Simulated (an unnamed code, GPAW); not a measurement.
Records of electronic-structure calculations.

```
Ballistic transport through an Ir chain with two Mg atoms in line, cheap and dea
1.0
     9.00000    0.00000    0.00000
     0.00000    9.00000    0.00000
     0.00000    0.00000   38.03980
Ir Mg
14 2
Direct
  0.50000 0.50000 0.03023
  0.50000 0.50000 0.09069
  0.50000 0.50000 0.15116
  0.50000 0.50000 0.21162
  0.50000 0.50000 0.27208
  0.50000 0.50000 0.33255
  0.50000 0.50000 0.39301
  0.50000 0.50000 0.60699
  0.50000 0.50000 0.66745
  0.50000 0.50000 0.72792
  0.50000 0.50000 0.78838
  0.50000 0.50000 0.84884
  0.50000 0.50000 0.90931
  0.50000 0.50000 0.96977
  0.50000 0.50000 0.46057
  0.50000 0.50000 0.53943
# method: GPAW LCAO, PAW setups; Landauer transmission from Green's functions with principal layers (ASE), zero bias
# program: GPAW 26.7.0
# settings of one run: DZP basis, PBE, grid spacing 0.2 Å, smearing width 0.1 eV, energies (-2, 2, 0.05) eV, broadening 0.0001 eV, 1×1×2 SCF mesh, 10 k-points along the leads, period 11.5 Å, temperature 300 K, bias (0.1, 0.2, 0.5, 1, 1.5, 2) V
# cost: 8 runs, 15 min in all on 2 threads of Arm Neoverse V2, shared host (the runs of this entry)
# notes: The geometry was built from estimated bond lengths and not relaxed, so the numbers describe this model structure. The run had no spin polarisation, so a magnetic state, which chains and small molecules with open shells often have, wasn’t tested. Spin-orbit coupling is left out, which matters for the heavy atoms here. The currents use the zero-bias T(E) throughout, which holds only while the bias is small against the distance to the nearest feature.
# conductance: 0.885 G₀
# transmission at the Fermi level, mean of the spins: 0.886
```

[Logs are printed without paths, hosts, clocks, repeated set-up lines and the standing remarks that a program may print on its own settings, such as how far it seeks lower states.]

[Hosts, paths, dates, database ids (printed as entryN), source tags and the programs' standing remarks are cut or masked in the printed files.]
